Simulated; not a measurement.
## Twisted 1T-ZrS2 monolayer on bilayer, 38.21° (63 atoms): geometry optimisation

Wanted: the relaxed structure of twisted 1T-ZrS2 monolayer on bilayer, 38.21° (63 atoms) and its electronic structure.

Method: Kohn-Sham DFT, LDA, PAW (set soft_2), plane waves.

### Step 1. The starting structure

The cell holds 63 atoms: 21 Zr and 42 S. Its edges and angles: a = 9.683 Å, b = 9.683 Å, c = 27.090 Å, α = 90.0°, β = 90.0°, γ = 120.0°. It derives from ZrS2 (1T-ZrS2). 1T-ZrS2 (a = 3.66 Å) under 1T-ZrS2 (a = 3.66 Å), monolayer on bilayer, commensurate cell of 7 unit cells a layer, twist 38.21 deg; facing planes 3.11, 3.22 Å apart; 12 Å of vacuum; layers as built, displaced by a Gaussian of 0.01 Å. Regions: layer 1, 21 atoms (7 Zr and 14 S); layer 2, 21 atoms (7 Zr and 14 S); layer 3, 21 atoms (7 Zr and 14 S). Vacuum lies along c.

Limits known from the start: The functional has no dispersion term, which matters for the binding between molecules or layers, where LDA binds through overlap of densities alone. Sampling is at Γ alone, for a cell whose shortest periodic width is 8 Å.

### Step 2. Single point at the start

A single point comes first, to see the forces before anything moves.

Input file input.yaml:

```yaml
crystal:
  lattice:
    - [9.6834, 0.0, 0.0]
    - [-4.8417, 8.38607, 0.0]
    - [0.0, 0.0, 27.09]
  atoms:
    - { symbol: Zr, position: [0.99994, 0.00064, 0.27535] }
    - { symbol: S, position: [0.18859, 0.23673, 0.3296] }
    - { symbol: S, position: [0.23809, 0.04884, 0.22178] }
    - { symbol: Zr, position: [0.14211, 0.42934, 0.27499] }
    - { symbol: S, position: [0.33537, 0.66739, 0.33014] }
    - { symbol: S, position: [0.37801, 0.4747, 0.22136] }
    - { symbol: Zr, position: [0.28585, 0.85651, 0.27491] }
    - { symbol: S, position: [0.47693, 0.0966, 0.32961] }
    - { symbol: S, position: [0.52229, 0.90536, 0.22185] }
    - { symbol: Zr, position: [0.43, 0.28483, 0.27586] }
    - { symbol: S, position: [0.61923, 0.52419, 0.32986] }
    - { symbol: S, position: [0.66562, 0.33293, 0.22126] }
    - { symbol: Zr, position: [0.57066, 0.71278, 0.27527] }
    - { symbol: S, position: [0.76345, 0.95247, 0.32911] }
    - { symbol: S, position: [0.80947, 0.76228, 0.22162] }
    - { symbol: Zr, position: [0.71201, 0.14202, 0.27559] }
    - { symbol: S, position: [0.90362, 0.37986, 0.32934] }
    - { symbol: S, position: [0.95093, 0.19008, 0.22228] }
    - { symbol: Zr, position: [0.85676, 0.57094, 0.27532] }
    - { symbol: S, position: [0.04647, 0.80849, 0.32947] }
    - { symbol: S, position: [0.09494, 0.61991, 0.22082] }
    - { symbol: Zr, position: [0.19012, 0.23789, 0.49766] }
    - { symbol: S, position: [0.37967, 0.47523, 0.55216] }
    - { symbol: S, position: [0.42828, 0.28518, 0.44478] }
    - { symbol: Zr, position: [0.33389, 0.6668, 0.49754] }
    - { symbol: S, position: [0.52441, 0.90329, 0.55171] }
    - { symbol: S, position: [0.56909, 0.71533, 0.44383] }
    - { symbol: Zr, position: [0.47555, 0.09356, 0.49802] }
    - { symbol: S, position: [0.66659, 0.33367, 0.55156] }
    - { symbol: S, position: [0.71505, 0.14239, 0.44337] }
    - { symbol: Zr, position: [0.61962, 0.52202, 0.49839] }
    - { symbol: S, position: [0.80933, 0.76158, 0.55187] }
    - { symbol: S, position: [0.85895, 0.57288, 0.44364] }
    - { symbol: Zr, position: [0.76251, 0.95209, 0.49814] }
    - { symbol: S, position: [0.95386, 0.19126, 0.5508] }
    - { symbol: S, position: [0.99718, 0.99815, 0.44448] }
    - { symbol: Zr, position: [0.9041, 0.37986, 0.49814] }
    - { symbol: S, position: [0.0968, 0.61974, 0.5522] }
    - { symbol: S, position: [0.13974, 0.42661, 0.44337] }
    - { symbol: Zr, position: [0.04743, 0.81059, 0.49843] }
    - { symbol: S, position: [0.23935, 0.04896, 0.55189] }
    - { symbol: S, position: [0.28572, 0.85823, 0.4443] }
    - { symbol: Zr, position: [0.85624, 0.28675, 0.72456] }
    - { symbol: S, position: [0.62154, 0.09596, 0.7787] }
    - { symbol: S, position: [0.66837, 0.33427, 0.67044] }
    - { symbol: Zr, position: [0.71392, 0.56971, 0.72477] }
    - { symbol: S, position: [0.47532, 0.38259, 0.77843] }
    - { symbol: S, position: [0.52175, 0.61786, 0.67049] }
    - { symbol: Zr, position: [0.42845, 0.14321, 0.72484] }
    - { symbol: S, position: [0.18927, 0.95207, 0.77809] }
    - { symbol: S, position: [0.23733, 0.18916, 0.67066] }
    - { symbol: Zr, position: [0.57205, 0.85743, 0.72479] }
    - { symbol: S, position: [0.33208, 0.66598, 0.77897] }
    - { symbol: S, position: [0.38083, 0.90535, 0.67058] }
    - { symbol: Zr, position: [0.2859, 0.42899, 0.72449] }
    - { symbol: S, position: [0.04894, 0.23851, 0.77865] }
    - { symbol: S, position: [0.09528, 0.47598, 0.67106] }
    - { symbol: Zr, position: [0.99989, 0.0007, 0.72441] }
    - { symbol: S, position: [0.76422, 0.81095, 0.77813] }
    - { symbol: S, position: [0.80905, 0.04717, 0.67075] }
    - { symbol: Zr, position: [0.14392, 0.71502, 0.72402] }
    - { symbol: S, position: [0.90681, 0.52401, 0.779] }
    - { symbol: S, position: [0.95148, 0.76115, 0.67028] }
kpoints:
  mp_grid: { grid: [1, 1, 1] }
hamiltonian:
  xc: lda
scf:
  occupations: { method: gaussian, width: 0.025 }
output:
  forces: true
  populations: true
  dos:
    method: { smearing: { sigma: 0.15 } }
    de: 0.1
    projected:
      site_lists:
        S: [S]
        Zr: [Zr]
        layer_1: [0, 1, 2, 3, 4, 5, 6, 7, 8, 9, 10, 11, 12, 13, 14, 15, 16, 17, 18, 19, 20]
        layer_2: [21, 22, 23, 24, 25, 26, 27, 28, 29, 30, 31, 32, 33, 34, 35, 36, 37, 38, 39, 40, 41]
        layer_3: [42, 43, 44, 45, 46, 47, 48, 49, 50, 51, 52, 53, 54, 55, 56, 57, 58, 59, 60, 61, 62]
  eigenvalues: true
```

The run is started by

```sh
dft run input.yaml --threads 4 --pin off --max-ram 8192MiB --backend cpu --events-out ev --progress --plain --runs-dir out
```

Numbers of over 12 decimals in the logs are rounded to 6 here.

The log of the run:

```text
Engine: dft, aarch64-unknown-linux-gnu
Pseudopotentials: kind: paw
Pseudopotential: Zr, paw, valence charge 12, recommended cutoff 420 eV (normal), Zr.paw
Pseudopotential: S, paw, valence charge 6, recommended cutoff 420 eV (normal), S.paw
[... 3 lines on functional and potentials left out ...]
Crystal: 63 atoms, lattice volume = 2199.862 Å³
Basis set: ecut = 420 eV, 42859 PW (Γ)
Bands: 315, of which v1, the nominal top of the filled ones, is band 252 counted from 1 (251 counted from 0)
Symmetry: 1 space group operations
Space group: P1 (ITA 1), of the structure as read, at distance tolerance 1.3e-4 Å
k-points: 1
[... 7 lines on functional and potentials left out ...]
Initial density: superposition of atomic densities (neutral atoms: chi_scale 0, normalization atom), corrected by the library's trained network
Initial wavefunctions: pseudopotential atomic-orbital guess
Functional: x = slater, c = lda
SCF iter   1: F=—  HF=-122243.910633 eV  |F-HF|=—  |Δ(HF+E_count)|=         —  Δρ=4.67e-3  dr2=5.21e-1  ethr=1.77e-3  ⟨swp⟩=7.0  Hψ=1336  notcnv=0  defer=18
preconditioner: auto → Resta (q_TF=auto, 2.134 Å⁻¹)  ε∞=5.3  [insulator: Δε(μ)=1.368 eV  Ē_g=7.010 eV  σ=0.025 eV  W_gap=1.00  n_scr=372 (ndim 8)  ℏωp=14.5 eV  f_vac=0.338  D(μ)=0.00/eV (n_scr^D=0)  ε∞_Penn≈5.3  vacuum switching on, ρ_ref=3.6e-3 e/Å³]
SCF iter   2: F=—  HF=-122243.820654 eV  |F-HF|=—  |Δ(HF+E_count)|=   9.00e-2  Δρ=2.28e-3  dr2=6.63e-2  ethr=1.03e-4  ⟨swp⟩=3.0  Hψ=534  notcnv=0  defer=39
SCF iter   3: F=—  HF=-122243.811950 eV  |F-HF|=—  |Δ(HF+E_count)|=   8.70e-3  Δρ=1.00e-3  dr2=1.84e-2  ethr=1.32e-5  ⟨swp⟩=2.0  Hψ=284  notcnv=0  defer=39
SCF iter   4: F=—  HF=-122243.810892 eV  |F-HF|=—  |Δ(HF+E_count)|=   1.06e-3  Δρ=1.85e-4  dr2=2.91e-3  ethr=3.65e-6  ⟨swp⟩=2.0  Hψ=401  notcnv=0  defer=39
SCF iter   5: F=—  HF=-122243.810760 eV  |F-HF|=—  |Δ(HF+E_count)|=   1.32e-4  Δρ=8.61e-5  dr2=4.92e-4  ethr=5.77e-7  ⟨swp⟩=2.0  Hψ=443  notcnv=0  defer=39
SCF iter   6: F=—  HF=-122243.810863 eV  |F-HF|=—  |Δ(HF+E_count)|=   1.03e-4  Δρ=2.58e-5  dr2=4.57e-5  ethr=9.76e-8  ⟨swp⟩=2.0  Hψ=444  notcnv=0  defer=39
SCF iter   7: F=—  HF=-122243.811625 eV  |F-HF|=—  |Δ(HF+E_count)|=   7.62e-4  Δρ=9.18e-6  dr2=7.20e-6  ethr=9.07e-9  ⟨swp⟩=2.0  Hψ=441  notcnv=0  defer=39
SCF iter   8: F=—  HF=-122243.811626 eV  |F-HF|=—  |Δ(HF+E_count)|=   8.48e-7  Δρ=5.72e-6  dr2=2.87e-6  ethr=1.43e-9  ⟨swp⟩=2.0  Hψ=441  notcnv=0  defer=39
SCF iter   9: F=—  HF=-122243.811626 eV  |F-HF|=—  |Δ(HF+E_count)|=   2.47e-7  Δρ=1.62e-6  dr2=2.27e-7  ethr=5.69e-10  ⟨swp⟩=2.0  Hψ=402  notcnv=0  defer=39
SCF iter  10: F=-122243.811626 eV  HF=-122243.811626 eV  |F-HF|=4.46e-8  |Δ(HF+E_count)|=   5.91e-9  Δρ=9.01e-7  dr2=6.41e-8  ethr=1.98e-11  ⟨swp⟩=14.0  Hψ=1418  notcnv=0
SCF 1 converged in 10 iterations: F = -122243.811626 eV  dr2 = 6.41e-8
  greatest PAW one-centre occupation: 0.997 electrons in one spin orbital (limit 2), on the Zr atom at site 57 (counted from 0), in its partial waves of l = 0
SCF converged after 10 iterations
Free energy (F): -122243.811626 eV
Harris-Foulkes:  -122243.811626 eV  (|F-HF|=4.46e-8)
Internal energy: -122243.811626 eV  (E = F + TS)
E sigma→0 (E₀):  -122243.811626 eV
Fermi energy:    2.868699 eV
--- Per-component energies (eV) ---
  E_band       = -5906.421219
  E_kinetic    = 11475.434925
  E_local      = -183523.755738  (includes V_loc(G=0)·N_el)
  E_nonlocal   = 2956.537499
  E_hartree    = 86419.942751
  E_xc         = -7416.082377
  E_vxc        = -7690.730929  (∫ρ·V_xc dr)
  E_paw        = -83705.511242  (= ΣΔE_a)
  E_vpaw       = -1963.834088  (= ΣTr[D̂ρ^β])
  E_aug_tail   = 0.000537  (compensation charges beyond the density's cutoff)
  E_ewald      = 51535.409303
  E_core_change = 14.212715  (= ΣΔE_core)
  E_smearing   = -0.000000  (= −TS)
  E_closure    = 0.000000  (closes the sum)
  Σ components = -122243.811626   (vs F -122243.811626, Δ=0.00e0)
--- Forces (eV/Å), atoms counted from 1 ---
  atom   1  Zr     0.05292749    -0.03129309     0.11610685
  atom   2  S      0.03677729     0.12909762    -0.46352444
  atom   3  S      0.07475948    -0.02821346     0.38265444
  atom   4  Zr     0.11310362    -0.08499586     0.17852829
  atom   5  S     -0.14170739    -0.01421095    -0.61792562
  atom   6  S      0.10885803     0.07501562     0.49997318
  atom   7  Zr    -0.11358905    -0.05829446     0.18371820
  atom   8  S     -0.06070019    -0.09651722    -0.35333451
  atom   9  S      0.08517928    -0.05367269     0.32245141
  atom  10  Zr    -0.22656400     0.03802195     0.00747759
  atom  11  S     -0.01257269     0.00546732    -0.50406246
  atom  12  S      0.00663427     0.00761098     0.46937309
  atom  13  Zr     0.03078532    -0.01692853     0.06594875
  atom  14  S     -0.16794796    -0.03157021    -0.36390376
[...]
atom  62  S     -0.12833343     0.01384647    -0.54741622
  atom  63  S      0.01993314    -0.02289085     0.44588342
  max |Σ_I F_I| component: 1.27e-3 eV/Å
--- Band table (eV) ---
  k-point 0: bands = ["-46.7546", "-46.7274", "-46.7268", "-46.7227", [... 299 levels ...], "5.5674", "5.5720", "5.5745", "5.5756", "5.5806", "5.5840", "5.5876", "5.5901", "5.5928", "5.5941", "5.5971", "5.6083"]
--- Löwdin populations: 63 sites ---
  site symbol       q [e]
     0     Zr     11.2359
     1      S      6.3237
     2      S      6.3146
[...]
62      S      6.3239
  spilling = 0.005834 (of n_electrons = 504.000000)
```

The job ended after 30 s (4 threads of Arm Neoverse V1, shared host; peak memory 2.1 GiB; 1.9 min of CPU time).

The run gave:

```yaml
free_energy: -122243.8116 eV
free_energy_per_atom: -1940.3780 eV/atom
scf_cycles: 10
r_m_s_force_component: 0.2107 eV/Å
longest_force: 0.6341 eV/Å
fermi_energy: 2.869 eV
spacing_of_highest_filled_and_lowest_empty_level: 1.48 eV
spilling_of_the_projection: 0.005834
```

The r.m.s. force component of 0.21 eV/Å sets the starting point.

Length of the force by element:

```
element  coordination  atoms  mean length of the force (eV/Å)  spread   least   most
      S           all     42                            0.416   0.112   0.114  0.634
     Zr           all     21                            0.155  0.0648  0.0317  0.252
```

### Step 3. Relaxation

The atoms are relaxed in the fixed cell, aiming at the force tolerance of the input.

input.yaml, the sections that differ from step 2:

```yaml
output:
  forces: true
relax:
  f_tol: 0.05
  max_steps: 200
# crystal, kpoints, hamiltonian, scf: as in step 2
```

The log of the run:

```text
[...]
Crystal: 63 atoms, lattice volume = 2199.862 Å³
Basis set: ecut = 420 eV, 42859 PW (Γ)
Bands: 315, of which v1, the nominal top of the filled ones, is band 252 counted from 1 (251 counted from 0)
Symmetry: 1 space group operations
[...]
k-points: 1
[...]
SCF iter   1: F=—  HF=-122243.910635 eV  |F-HF|=—  |Δ(HF+E_count)|=         —  Δρ=4.67e-3  dr2=5.21e-1  ethr=1.77e-3  ⟨swp⟩=7.0  Hψ=1336  notcnv=0  defer=18
[...]
SCF iter   7: F=-122243.811622 eV  HF=-122243.811625 eV  |F-HF|=3.09e-6  |Δ(HF+E_count)|=   1.76e-5  Δρ=9.05e-6  dr2=7.14e-6  ethr=9.07e-9  ⟨swp⟩=4.0  Hψ=865  notcnv=0
SCF 1 converged in 7 iterations: F = -122243.811622 eV  dr2 = 7.14e-6
[...]
relax step   1: F+E_penalty+E_count = -122243.81162202 eV  Δ(F+E_penalty+E_count) = +0.000e0 eV  max|allowed force component| = 6.177e-1 eV/Å  Δτ_max = 0.0000 Å  (7 SCF iters, dr2 threshold 6.25e-5 eV, accepted)
[...]
relax step   2: F+E_penalty+E_count = -122243.71661987 eV  Δ(F+E_penalty+E_count) = +9.500e-2 eV  max|allowed force component| = 7.954e-1 eV/Å  Δτ_max = 0.1924 Å  (7 SCF iters, dr2 threshold 2.38e-5 eV, rejected (line search))
[...]
relax step   3: F+E_penalty+E_count = -122244.21428876 eV  Δ(F+E_penalty+E_count) = -4.027e-1 eV  max|allowed force component| = 6.703e-2 eV/Å  Δτ_max = 0.0924 Å  (10 SCF iters, accepted)
relax step   4: F+E_penalty+E_count = -122244.26859726 eV  Δ(F+E_penalty+E_count) = -5.431e-2 eV  max|allowed force component| = 4.642e-2 eV/Å  Δτ_max = 0.0975 Å  (9 SCF iters, accepted)
relax step   5: F+E_penalty+E_count = -122244.28650191 eV  Δ(F+E_penalty+E_count) = -1.790e-2 eV  max|allowed force component| = 3.173e-2 eV/Å  Δτ_max = 0.1336 Å  (10 SCF iters, accepted)
relax step   6: F+E_penalty+E_count = -122244.28986221 eV  Δ(F+E_penalty+E_count) = -3.360e-3 eV  max|allowed force component| = 2.498e-2 eV/Å  Δτ_max = 0.0516 Å  (9 SCF iters, accepted)
relax step   7: F+E_penalty+E_count = -122244.28983118 eV  Δ(F+E_penalty+E_count) = +3.103e-5 eV  max|allowed force component| = 2.619e-2 eV/Å  Δτ_max = 0.0264 Å  (9 SCF iters, accepted)
relax step   8: F+E_penalty+E_count = -122244.29157301 eV  Δ(F+E_penalty+E_count) = -1.742e-3 eV  max|allowed force component| = 2.164e-2 eV/Å  Δτ_max = 0.0219 Å  (9 SCF iters, accepted)
relax step   9: F+E_penalty+E_count = -122244.29197792 eV  Δ(F+E_penalty+E_count) = -4.049e-4 eV  max|allowed force component| = 2.005e-2 eV/Å  Δτ_max = 0.0017 Å  (5 SCF iters, accepted)
relax step  10: F+E_penalty+E_count = -122244.30222513 eV  Δ(F+E_penalty+E_count) = -1.025e-2 eV  max|allowed force component| = 1.070e-1 eV/Å  Δτ_max = 0.0499 Å  (8 SCF iters, accepted)
relax step  11: F+E_penalty+E_count = -122244.24774094 eV  Δ(F+E_penalty+E_count) = +5.448e-2 eV  max|allowed force component| = 3.219e-1 eV/Å  Δτ_max = 0.0856 Å  (6 SCF iters, dr2 threshold 9.82e-6 eV, rejected (line search))
relax step  12: F+E_penalty+E_count = -122244.36025129 eV  Δ(F+E_penalty+E_count) = -5.803e-2 eV  max|allowed force component| = 1.181e-1 eV/Å  Δτ_max = 0.0428 Å  (9 SCF iters, accepted)
relax step  13: F+E_penalty+E_count = -122244.39594413 eV  Δ(F+E_penalty+E_count) = -3.569e-2 eV  max|allowed force component| = 3.589e-2 eV/Å  Δτ_max = 0.0673 Å  (6 SCF iters, dr2 threshold 1.40e-5 eV, accepted)
[...]
relax step  14: F+E_penalty+E_count = -122244.39594565 eV  Δ(F+E_penalty+E_count) = -1.516e-6 eV  max|allowed force component| = 3.575e-2 eV/Å  Δτ_max = 0.0000 Å  (4 SCF iters, accepted)
SCF converged after 4 iterations
Free energy (F): -122244.395946 eV
[...]
Internal energy: -122244.395946 eV  (E = F + TS)
E sigma→0 (E₀):  -122244.395946 eV
Fermi energy:    2.854872 eV
[...]
--- Forces (eV/Å), atoms counted from 1 ---
  atom   1  Zr    -0.00336387     0.00389951    -0.01232407
  atom   2  S      0.00409955    -0.00516564     0.00782653
  atom   3  S     -0.00213550     0.00541823     0.00558420
  atom   4  Zr    -0.00342876     0.00093113    -0.01300740
  atom   5  S      0.00525658    -0.00669835     0.00043805
  atom   6  S     -0.00369481     0.00664261     0.00290662
  atom   7  Zr     0.00114682     0.00200182    -0.01426278
  atom   8  S      0.00229575    -0.00671965     0.00503728
  atom   9  S     -0.00451690     0.00035102     0.00736276
  atom  10  Zr    -0.00103482    -0.00292805    -0.00988868
  atom  11  S      0.00584941    -0.00575583     0.00260625
  atom  12  S     -0.00482549     0.00276414     0.00722329
  atom  13  Zr     0.00206792     0.00774024    -0.01526542
  atom  14  S      0.00256858    -0.00690652    -0.00078444
[...]
atom  62  S     -0.00024213     0.00045263     0.00754185
  atom  63  S     -0.00615394    -0.00193129     0.01183054
  max |Σ_I F_I| component: 7.87e-4 eV/Å
--- Relaxed structure (14 steps of the walk, 12 accepted, 0 SCFs on fresh bases) ---
  F+E_penalty+E_count = -122244.39594565 eV   max|allowed force component| = 3.575e-2 eV/Å
  atoms:
    - { symbol: Zr, position: [1.001239, -0.00230985, 0.282933] }
    - { symbol: S, position: [0.187667, 0.243855, 0.335623] }
    - { symbol: S, position: [0.235333, 0.055104, 0.230295] }
    - { symbol: Zr, position: [0.144048, 0.426248, 0.283061] }
[...]
- { symbol: S, position: [0.952718, 0.756006, 0.663781] }
```

The job ended after 3.5 min (4 threads; peak memory 2.1 GiB).

Step by step:

| step | energy less that of the first step (eV) | largest force component (eV/Å) |
| --- | --- | --- |
| 1 | 0.0000 | 0.6177 |
| 2 | 0.0950 | 0.7954 |
| 3 | -0.4027 | 0.0670 |
| 4 | -0.4570 | 0.0464 |
| 5 | -0.4749 | 0.0317 |
| 6 | -0.4782 | 0.0250 |
| 7 | -0.4782 | 0.0262 |
| 8 | -0.4800 | 0.0216 |
| 9 | -0.4804 | 0.0200 |
| 10 | -0.4906 | 0.1070 |
| 11 | -0.4361 | 0.3219 |
| 12 | -0.5486 | 0.1181 |
| 13 | -0.5843 | 0.0359 |
| 14 | -0.5843 | 0.0358 |

Relaxation steps 2, 11 were tried and not accepted.

The atoms that moved most (Å):

```
atom      dx      dy      dz  length
 S53   0.040  -0.022  -0.275   0.279
 S21  -0.054   0.057   0.258   0.270
 S62   0.017  -0.022  -0.260   0.261
 S56   0.025  -0.031  -0.257   0.260
  S6  -0.043   0.077   0.244   0.259
 S12  -0.055   0.068   0.242   0.258
 S44   0.012  -0.040  -0.252   0.256
 S15  -0.063   0.061   0.234   0.250
```

The relaxation changed the energy by -9.28 meV/atom, and atoms moved by 0.18 Å r.m.s., 0.28 Å at most.

### Step 4. Local order after relaxation

Bonds before and after, by the cutoffs listed below:

```csv
pair,bonds before,bonds after,mean before (Å),mean after (Å),spread before (Å),spread after (Å)
S-Zr,126,126,2.569,2.551,0.013,0.065
```

Normalised to the volume that the atoms fill. Pair distribution functions g(r), in bins of 0.1 Å:

```csv
r (Å),total,S-S,S-Zr,Zr-Zr
2.35,0.00,0.00,0.00,0.00
2.45,3.27,0.00,7.35,0.00
2.55,4.57,0.00,10.30,0.00
2.65,2.64,0.00,5.93,0.00
2.75,0.00,0.00,0.00,0.00
2.85,0.00,0.00,0.00,0.00
2.95,0.00,0.00,0.00,0.00
3.05,0.00,0.00,0.00,0.00
3.15,0.06,0.12,0.00,0.00
3.25,0.00,0.00,0.00,0.00
3.35,0.29,0.65,0.00,0.00
3.45,0.00,0.00,0.00,0.00
3.55,2.70,6.07,0.00,0.00
3.65,8.43,13.30,0.00,22.70
3.75,0.00,0.00,0.00,0.00
3.85,0.18,0.41,0.00,0.00
3.95,0.04,0.08,0.00,0.00
4.05,0.07,0.15,0.00,0.00
4.15,0.13,0.28,0.00,0.00
4.25,0.00,0.00,0.00,0.00
4.35,0.91,0.00,2.05,0.00
4.45,1.30,0.00,2.92,0.00
4.55,1.76,0.00,3.96,0.00
4.65,0.00,0.00,0.00,0.00
4.75,0.33,0.43,0.32,0.00
4.85,0.09,0.21,0.00,0.00
4.95,0.22,0.00,0.50,0.00
5.05,0.86,1.84,0.10,0.00
5.15,0.88,1.98,0.00,0.00
5.25,0.22,0.36,0.13,0.00
5.35,0.17,0.00,0.39,0.00
5.45,0.07,0.00,0.16,0.00
5.55,0.04,0.00,0.08,0.00
5.65,1.90,0.15,4.13,0.00
5.75,2.18,0.11,4.78,0.00
5.85,1.90,0.39,3.87,0.00
5.95,0.17,0.20,0.10,0.27
6.05,0.09,0.00,0.10,0.40
6.15,0.66,0.90,0.35,0.90
6.25,2.67,5.21,0.19,2.51
6.35,3.17,4.97,0.21,7.79
6.45,0.00,0.00,0.00,0.00
6.55,0.23,0.28,0.11,0.45
6.65,0.18,0.11,0.22,0.33
```

Bonds by pair of elements; cutoffs follow the first minimum of g(r), held within bounds set by covalent radii, and pairs that aren't listed don't count as bonded:

```
pair A-B  cutoff (Å)  bonds  mean length (Å)  spread (Å)  shortest (Å)  B about A  A about B
    S-Zr        3.28    126             2.55       0.065          2.46          3          6
```

How many atoms have how many bonded neighbours:

```csv
element,mean,3,6
S,3,42,0
Zr,6,0,21
```

Bond angles, per cent of each kind in bins of 5°:

| angle (°) | S-Zr-S | Zr-S-Zr |
| --- | --- | --- |
| 85–90 | 33.0 | 15.1 |
| 90–95 | 47.0 | 84.9 |
| 95–100 | 0.0 | 0.0 |
| 100–105 | 0.0 | 0.0 |
| 105–110 | 0.0 | 0.0 |
| 110–115 | 0.0 | 0.0 |
| 115–120 | 0.0 | 0.0 |
| 120–125 | 0.0 | 0.0 |
| 125–130 | 0.0 | 0.0 |
| 130–135 | 0.0 | 0.0 |
| 135–140 | 0.0 | 0.0 |
| 140–145 | 0.0 | 0.0 |
| 145–150 | 0.0 | 0.0 |
| 150–155 | 0.0 | 0.0 |
| 155–160 | 0.0 | 0.0 |
| 160–165 | 0.0 | 0.0 |
| 165–170 | 0.0 | 0.0 |
| 170–175 | 1.0 | 0.0 |
| 175–180 | 19.0 | 0.0 |

Bond angles (no mean is given where the spread exceeds 20°):

| angle | count | mean (°) | spread (°) |
| --- | --- | --- | --- |
| S-Zr-S | 315 | - | - |
| Zr-S-Zr | 126 | 91.7 | 1.5 |

For some of the pairs, g(r) has its first main peak near 3.63 Å (S-S), 2.55 Å (S-Zr) and 3.68 Å (Zr-Zr). Counting bonds as in the table, all S atoms have 3 and all Zr atoms have 6 bonded neighbours.

[end of part 1 of 2]

[Logs are printed without paths, hosts, clocks, repeated set-up lines and the standing remarks that a program may print on its own settings, such as how far it seeks lower states.]

[Hosts, paths, dates, database ids (printed as entryN), source tags and the programs' standing remarks are cut or masked in the printed files.]
